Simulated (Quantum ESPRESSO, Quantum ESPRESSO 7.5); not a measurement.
# 2H-WTe2, 1 layer, rectangular cell, stepped through strain along the first axis

Wanted: a table for 2H-WTe2, 1 layer, rectangular cell against strain along the first axis, and what can be fitted to it.

Method: plane-wave DFT, PBE, GBRV ultrasoft pseudopotentials, in Quantum ESPRESSO 7.5.

## Step 1: Set-up

The cell holds 6 atoms: 4 Te and 2 W. Its edges and angles: a = 3.550 Å, b = 6.149 Å, c = 18.984 Å, α = 90.0°, β = 90.0°, γ = 90.0°. It derives from WTe2. Vacuum lies along c.

Set-up: Cell and atoms are first relaxed; each strained cell is then held, the other axis too, and the atoms relax in it. A periodic run with 15 Å of vacuum in the starting cell gives the vacuum levels, and bands follow along a path.

Members -2, -1, 0, 1 and 2 took the same steps and show in the table alone.

## Step 2: Variable-cell relaxation of the reference

What the set-up leaves free in this member is relaxed.

The input, ref.relax.in:

```
&control
  prefix = 'ref.relax'
  outdir = './out'
  pseudo_dir = './pseudo'
  nstep = 80
  forc_conv_thr = 0.0004
  calculation = 'vc-relax'
  etot_conv_thr = 1e-06
/
&system
  ibrav = 0
  nat = 6
  ntyp = 2
  ecutwfc = 50
  ecutrho = 250
  occupations = 'smearing'
  smearing = 'fd'
  degauss = 0.004
/
&electrons
  conv_thr = 1e-09
  mixing_beta = 0.4
  electron_maxstep = 120
  mixing_mode = 'plain'
/
&ions
/
&cell
  cell_dofree = '2Dxy'
  press_conv_thr = 0.3
/
ATOMIC_SPECIES
  Te  127.6000  te_pbe_v1.uspp.F.UPF
  W   183.8400  w_pbe_v1.2.uspp.F.UPF
CELL_PARAMETERS angstrom
  3.55000000000000 0.00000000000000 0.00000000000000
  0.00000000000000 6.14878036686951 0.00000000000000
  0.00000000000000 0.00000000000000 18.98363184376602
ATOMIC_POSITIONS crystal
  Te  0.999999999900 0.333333333300 0.395077193960
  Te  0.500000000000 0.833333333300 0.395077193960
  W   0.000000000000 0.000000000000 0.500000000000
  W   0.500000000000 0.500000000000 0.500000000000
  Te  0.999999999900 0.333333333300 0.604922806040
  Te  0.500000000000 0.833333333300 0.604922806040
K_POINTS automatic
  8 6 1 0 0 0
```

The run is started by

```
> OMP_NUM_THREADS=1 mpirun -n 4 pw.x -nk 2 -in ref.relax.in > ref.relax.out
```

The log of the run:

```text
Program PWSCF v.7.5 starts
[citation notice left out]

     Parallel version (MPI & OpenMP), running on       4 processor cores
     Number of MPI processes:                 4
     Threads/MPI process:                     1

     MPI processes distributed on     1 nodes
[...]
Current dimensions of program PWSCF are:
     Max number of different atomic species (ntypx) = 10
     Max number of k-points (npk) =  40000
     Max angular momentum in pseudopotentials (lmaxx) =  4
     Found identity + ( -0.5000 -0.5000  0.0000) symmetry
     This is a supercell, fractional translations are disabled
     Message from routine setup:
     using ibrav=0 with symmetry is DISCOURAGED, use correct ibrav instead

     K-points division:     npool     =       2
     R & G space division:  proc/nbgrp/npool/nimage =       2
     Subspace diagonalization in iterative solution of the eigenvalue problem:
     a serial algorithm will be used

     Parallelization info
     --------------------
     sticks:   dense  smooth     PW     G-vecs:    dense   smooth      PW
     Min         773     617    182                93349    66717   10404
     Max         774     618    183                93354    66726   10407
     Sum        1547    1235    365               186703   133443   20811

     Using Slab Decomposition

     bravais-lattice index     =            0
     lattice parameter (alat)  =       6.7085  a.u.
     unit-cell volume          =    2796.3610 (a.u.)^3
     number of atoms/cell      =            6
     number of atomic types    =            2
     number of electrons       =        52.00
     number of Kohn-Sham states=           31
     kinetic-energy cutoff     =      50.0000  Ry
     charge density cutoff     =     250.0000  Ry
     scf convergence threshold =      1.0E-09
     mixing beta               =       0.4000
     number of iterations used =            8  plain     mixing
     energy convergence thresh.=      1.0E-06
     force convergence thresh. =      4.0E-04
     press convergence thresh. =      3.0E-01
     Exchange-correlation= SLA  PW   PBE  PBE
                           (   1   4   3   4   0   0   0)
     nstep                     =           80

     celldm(1)=   6.708528  celldm(2)=   0.000000  celldm(3)=   0.000000
     celldm(4)=   0.000000  celldm(5)=   0.000000  celldm(6)=   0.000000

     crystal axes: (cart. coord. in units of alat)
               a(1) = (   1.000000   0.000000   0.000000 )
               a(2) = (   0.000000   1.732051   0.000000 )
               a(3) = (   0.000000   0.000000   5.347502 )

     reciprocal axes: (cart. coord. in units 2 pi/alat)
               b(1) = (  1.000000  0.000000  0.000000 )
               b(2) = (  0.000000  0.577350  0.000000 )
               b(3) = (  0.000000  0.000000  0.187003 )

     PseudoPot. # 1 for Te read from file:
     ./pseudo/te_pbe_v1.uspp.F.UPF
     Pseudo is Ultrasoft + core correction, Zval =  6.0
     Generated by new atomic code, or converted to UPF format
     Using radial grid of  891 points,  5 beta functions with:
                l(1) =   0
                l(2) =   0
                l(3) =   1
                l(4) =   1
                l(5) =   2
     Q(r) pseudized with  6 coefficients,  rinner =    1.800   1.800   1.800
                                                       1.800   1.800

     PseudoPot. # 2 for W  read from file:
     ./pseudo/w_pbe_v1.2.uspp.F.UPF
     Pseudo is Ultrasoft + core correction, Zval = 14.0
     Generated by new atomic code, or converted to UPF format
     Using radial grid of  923 points,  8 beta functions with:
                l(1) =   0
                l(2) =   0
                l(3) =   0
                l(4) =   1
                l(5) =   1
                l(6) =   2
                l(7) =   2
                l(8) =   3
     Q(r) pseudized with  6 coefficients,  rinner =    1.350   1.350   1.350
                                                       1.350   1.350   1.350
                                                       1.350

     atomic species   valence    mass     pseudopotential
     Te                6.00   127.60000     Te( 1.00)
     W                14.00   183.84000     W ( 1.00)

      4 Sym. Ops. (no inversion) found

   Cartesian axes

     site n.     atom                  positions (alat units)
         1        Te     tau(   1) = (   1.0000000   0.5773503   2.1126761  )
         2        Te     tau(   2) = (   0.5000000   1.4433757   2.1126761  )
         3        W      tau(   3) = (   0.0000000   0.0000000   2.6737510  )
         4        W      tau(   4) = (   0.5000000   0.8660254   2.6737510  )
         5        Te     tau(   5) = (   1.0000000   0.5773503   3.2348259  )
         6        Te     tau(   6) = (   0.5000000   1.4433757   3.2348259  )

     number of k points=    20  Fermi-Dirac smearing, width (Ry)=  0.0040
                       cart. coord. in units 2pi/alat
        k(    1) = (   0.0000000   0.0000000   0.0000000), wk =   0.0416667
        k(    2) = (   0.0000000   0.0962250   0.0000000), wk =   0.0833333
        k(    3) = (   0.0000000   0.1924501   0.0000000), wk =   0.0833333
        k(    4) = (   0.0000000  -0.2886751   0.0000000), wk =   0.0416667
        k(    5) = (   0.1250000   0.0000000   0.0000000), wk =   0.0833333
        k(    6) = (   0.1250000   0.0962250   0.0000000), wk =   0.1666667
        k(    7) = (   0.1250000   0.1924501   0.0000000), wk =   0.1666667
        k(    8) = (   0.1250000  -0.2886751   0.0000000), wk =   0.0833333
        k(    9) = (   0.2500000   0.0000000   0.0000000), wk =   0.0833333
        k(   10) = (   0.2500000   0.0962250   0.0000000), wk =   0.1666667
[...]
k(   20) = (  -0.5000000  -0.2886751   0.0000000), wk =   0.0416667

     Dense  grid:   186703 G-vectors     FFT dimensions: (  36,  60, 192)

     Smooth grid:   133443 G-vectors     FFT dimensions: (  32,  54, 162)

     Estimated max dynamical RAM per process >     413.38 MB

     Estimated total dynamical RAM >       1.57 GB

     Initial potential from superposition of free atoms

     starting charge      51.7985, renormalised to      52.0000

     negative rho (up, down):  1.289E-01 0.000E+00
     Starting wfcs are   42 randomized atomic wfcs

     total cpu time spent up to now is        2.7 secs

     per-process dynamical memory:   127.0 Mb

     Self-consistent Calculation

     iteration #  1     ecut=    50.00 Ry     beta= 0.40
     Davidson diagonalization with overlap
     ethr =  1.00E-02,  avg # of iterations =  2.0

[...]
Davidson diagonalization with overlap
     ethr =  1.00E-06,  avg # of iterations =  8.4

     negative rho (up, down):  1.370E-01 0.000E+00

     total cpu time spent up to now is      108.4 secs

     total energy              =    -424.28042600 Ry
     estimated scf accuracy    <       0.00309620 Ry

[...]
iteration # 11     ecut=    50.00 Ry     beta= 0.40
[...]
negative rho (up, down):  1.370E-01 0.000E+00

[...]
End of self-consistent calculation

[...]
the Fermi energy is     1.4860 ev

!    total energy              =    -424.28164124 Ry
     estimated scf accuracy    <          2.8E-10 Ry
     smearing contrib. (-TS)   =      -0.00000072 Ry
     internal energy E=F+TS    =    -424.28164052 Ry

     The total energy is F=E-TS. E is the sum of the following terms:
     one-electron contribution =   -1538.04980325 Ry
     hartree contribution      =     770.74648269 Ry
     xc contribution           =    -140.11480331 Ry
     ewald contribution        =     483.13648335 Ry

     convergence has been achieved in  11 iterations

     negative rho (up, down):  1.370E-01 0.000E+00

     Forces acting on atoms (cartesian axes, Ry/au):

     atom    1 type  1   force =     0.00000000    0.00000061    0.03786152
     atom    2 type  1   force =     0.00000000   -0.00000033    0.03786095
     atom    3 type  2   force =     0.00000000   -0.00000062    0.00000000
     atom    4 type  2   force =     0.00000000    0.00000006    0.00000000
     atom    5 type  1   force =     0.00000000    0.00000061   -0.03786152
     atom    6 type  1   force =     0.00000000   -0.00000033   -0.03786095

     Total force =     0.075722     Total SCF correction =     0.000023

     Computing stress (Cartesian axis) and pressure

     negative rho (up, down):  1.370E-01 0.000E+00
          total   stress  (Ry/bohr**3)                   (kbar)     P=      -13.11
  -0.00003314   0.00000000   0.00000000           -4.87        0.00        0.00
   0.00000000  -0.00003309   0.00000000            0.00       -4.87        0.00
   0.00000000   0.00000000  -0.00020117            0.00        0.00      -29.59

     Energy error            =      1.6E-02 Ry
     Gradient error          =      3.8E-02 Ry/Bohr
     Cell gradient error     =      4.9E+00 kbar

     number of scf cycles    =   3
     number of bfgs steps    =   2

     enthalpy           old  =    -424.2653060790 Ry
     enthalpy           new  =    -424.2816412383 Ry

     CASE: enthalpy          _new < enthalpy          _old

     new trust radius        =       0.1206440309 bohr
     new conv_thr            =       0.0000000009 Ry

     new unit-cell volume =   2745.60378 a.u.^3 (   406.85650 Ang^3 )
     density =      3.58378 g/cm^3

CELL_PARAMETERS (angstrom)
   3.517637480   0.000000000   0.000000000
   0.000000000   6.092715238   0.000000000
   0.000000000   0.000000000  18.983631844

ATOMIC_POSITIONS (crystal)
Te               0.9999999999        0.3333321991        0.4027203899
Te               0.5000000000        0.8333317218        0.4027203009
W                0.0000000000        0.0000025989        0.5000000000
W                0.5000000000        0.5000028927        0.5000000000
Te               0.9999999999        0.3333321991        0.5972796101
Te               0.5000000000        0.8333317218        0.5972796991

[...]
NEW-OLD atomic charge density approx. for the potential
     New effective cutoffs (rho, wfc):  254.52   50.92

     negative rho (up, down):  1.369E-01 0.000E+00

     total cpu time spent up to now is      145.3 secs

     per-process dynamical memory:   148.7 Mb

[...]
!    total energy              =    -424.29190890 Ry
[...]
Total force =     0.008044     Total SCF correction =     0.000021
[...]
number of bfgs steps    =   3
[...]
new trust radius        =       0.0116444083 bohr
[...]
!    total energy              =    -424.29231069 Ry
[...]
Total force =     0.002977     Total SCF correction =     0.000006
[...]
number of bfgs steps    =   4
[...]
new trust radius        =       0.0128088492 bohr
[...]
!    total energy              =    -424.29265199 Ry
[...]
Total force =     0.001123     Total SCF correction =     0.000009
[...]
number of bfgs steps    =   5
[...]
new trust radius        =       0.0192132282 bohr
[...]
!    total energy              =    -424.29308450 Ry
[...]
Total force =     0.000018     Total SCF correction =     0.000005
[...]
number of bfgs steps    =   6
[...]
new trust radius        =       0.0288197390 bohr
[...]
Self-consistent Calculation

     iteration #  1     ecut=    50.00 Ry     beta= 0.40
     Davidson diagonalization with overlap
     ethr =  1.00E-06,  avg # of iterations =  3.8

     Threshold (ethr) on eigenvalues was too large:
     Diagonalizing with lowered threshold

     Davidson diagonalization with overlap
     ethr =  9.45E-08,  avg # of iterations =  4.1

     negative rho (up, down):  1.370E-01 0.000E+00

     total cpu time spent up to now is      329.8 secs

     total energy              =    -424.29357959 Ry
     estimated scf accuracy    <       0.00002682 Ry

[...]
iteration # 11     ecut=    50.00 Ry     beta= 0.40
[...]
negative rho (up, down):  1.370E-01 0.000E+00

[...]
End of self-consistent calculation

          k = 0.0000 0.0000 0.0000 ( 16637 PWs)   bands (ev):

   -73.1738 -73.1705 -37.4252 -37.3827 -37.3635 -37.3503 -37.3260 -37.3255
   -12.2035 -11.0797 -10.0779  -9.7474  -5.1167  -4.7968  -3.9775  -2.7824
    -1.5790  -1.2348  -1.0372  -0.9195  -0.9192  -0.1431  -0.0193  -0.0193
     0.2827   0.3434   2.6361   2.8858   3.6836   3.9013   3.9014

          k = 0.0000 0.0965 0.0000 ( 16710 PWs)   bands (ev):

   -73.1736 -73.1707 -37.4186 -37.3815 -37.3648 -37.3487 -37.3323 -37.3277
   -12.1026 -11.0128 -10.2995  -9.8724  -4.7863  -4.6797  -3.7253  -2.8786
    -1.5013  -1.3621  -1.1952  -1.0081  -0.8367  -0.2671  -0.1690  -0.0451
     0.2703   0.2785   2.6479   2.6573   3.5466   3.5471   3.9380

          k = 0.0000 0.1929 0.0000 ( 16780 PWs)   bands (ev):

   -73.1730 -73.1713 -37.4005 -37.3779 -37.3684 -37.3507 -37.3443 -37.3322
   -11.8093 -10.8190 -10.8048 -10.1748  -4.3469  -4.0155  -3.1762  -3.0804
    -1.9067  -1.7145  -1.2762  -0.8958  -0.6057  -0.5259  -0.3076  -0.2622
     0.0475   0.1972   2.4199   2.7587   2.7587   3.1361   3.4960

          k = 0.0000-0.2894 0.0000 ( 16806 PWs)   bands (ev):

   -73.1721 -73.1721 -37.3757 -37.3757 -37.3732 -37.3732 -37.3383 -37.3383
   -11.3544 -11.3544 -10.5224 -10.5224  -3.8844  -3.8844  -2.8268  -2.8268
    -2.3126  -2.3126  -0.9316  -0.9316  -0.6384  -0.6384  -0.2796  -0.2796
    -0.0614  -0.0614   2.3761   2.3761   3.0536   3.0536   3.2090

          k = 0.1253 0.0000 0.0000 ( 16697 PWs)   bands (ev):

   -73.1734 -73.1704 -37.4206 -37.3806 -37.3628 -37.3593 -37.3372 -37.3284
   -12.0342 -10.9674  -9.9907  -9.6850  -4.9285  -4.6007  -3.9333  -2.7191
    -1.8956  -1.4401  -1.3674  -1.1480  -1.0117  -0.7870  -0.3134  -0.0308
     0.2696   0.4959   2.5736   3.0282   3.3113   3.3759   3.7131

          k = 0.1253 0.0965 0.0000 ( 16718 PWs)   bands (ev):

   -73.1732 -73.1706 -37.4151 -37.3794 -37.3640 -37.3572 -37.3433 -37.3300
   -11.9359 -10.9024 -10.1987  -9.8039  -4.6333  -4.4886  -3.6894  -2.7973
    -1.8973  -1.6116  -1.5596  -1.1655  -0.8953  -0.7061  -0.4071  -0.1299
     0.2451   0.4205   2.5084   2.8069   3.0194   3.2314   3.5778

[...]
-73.1707 -73.1707 -37.4164 -37.4164 -37.3649
[key lines of the parts left out:]
total energy              =    -424.29359113 Ry
the Fermi energy is     1.4670 ev
```

Run time: 9.4 min. Hardware: 4 MPI ranks of Intel Xeon 6975P-C (Granite Rapids), shared host; peak memory 1.8 GiB.

Step by step:

| step | energy less that of the first step (eV) | largest force (eV/Å) | volume (Å³) |
| --- | --- | --- | --- |
| 1 | 0.0000 | 1.8799 | 414.38 |
| 2 | -0.2848 | 1.4759 | 411.81 |
| 3 | -0.5071 | 0.9735 | 409.43 |
| 4 | -0.6468 | 0.1034 | 406.86 |
| 5 | -0.6522 | 0.0383 | 407.70 |
| 6 | -0.6569 | 0.0144 | 408.69 |
| 7 | -0.6628 | 0.0002 | 410.19 |
| 8 | -0.6697 | 0.0088 | 412.43 |
| 9 | -0.6759 | 0.0113 | 415.81 |
| 10 | -0.6773 | 0.0056 | 418.37 |
| 11 | -0.6773 | 0.0021 | 418.43 |
| 12 | -0.6786 | 0.0021 | 418.43 |

| cell as run | before | after | change |
| --- | --- | --- | --- |
| a (Å) | 3.550 | 3.567 | +0.5 % |
| b (Å) | 6.149 | 6.179 | +0.5 % |

The atoms that moved most (Å, along periodic axes as changes of fractional coordinates times the final cell, across vacuum about the mean position):

| atom | dx | dy | dz | length |
| --- | --- | --- | --- | --- |
| Te1 | 0.000 | 0.000 | 0.173 | 0.173 |
| Te5 | 0.000 | 0.000 | -0.173 | 0.173 |
| Te6 | 0.000 | 0.000 | -0.173 | 0.173 |
| Te2 | 0.000 | 0.000 | 0.173 | 0.173 |

The relaxed structure:

```cif
data_structure
_symmetry_space_group_name_H-M 'P 1'
_symmetry_Int_Tables_number 1
_cell_length_a 3.5672
_cell_length_b 6.1790
_cell_length_c 18.9836
_cell_angle_alpha 90.000
_cell_angle_beta 90.000
_cell_angle_gamma 90.000
_cell_volume 418.43
loop_
_atom_site_label
_atom_site_type_symbol
_atom_site_fract_x
_atom_site_fract_y
_atom_site_fract_z
_atom_site_occupancy
Te1 Te 0.00000 0.33333 0.40419 1
Te2 Te 0.50000 0.83333 0.40419 1
W3 W 0.00000 0.00001 0.50000 1
W4 W 0.50000 0.50001 0.50000 1
Te5 Te 0.00000 0.33333 0.59581 1
Te6 Te 0.50000 0.83333 0.59581 1
```

 The last row is no step: it is a fresh SCF in the final cell with a new plane-wave basis, -1 meV from the row before.

This step gave:

```
free energy  : -5772.8174 eV
Fermi energy : 1.303 eV
```

(Continued in part 2 of 7.)

[Logs are printed without paths, hosts, clocks, repeated set-up lines and the standing remarks that a program may print on its own settings, such as how far it seeks lower states.]

[Hosts, paths, dates, database ids (printed as entryN), source tags and the programs' standing remarks are cut or masked in the printed files.]

[Maps of the electrostatic potential energy from the unnamed code leave out the sawtooth potential of an applied field or a dipole correction, so their vacuum need not be flat; planar profiles and work functions include it.]
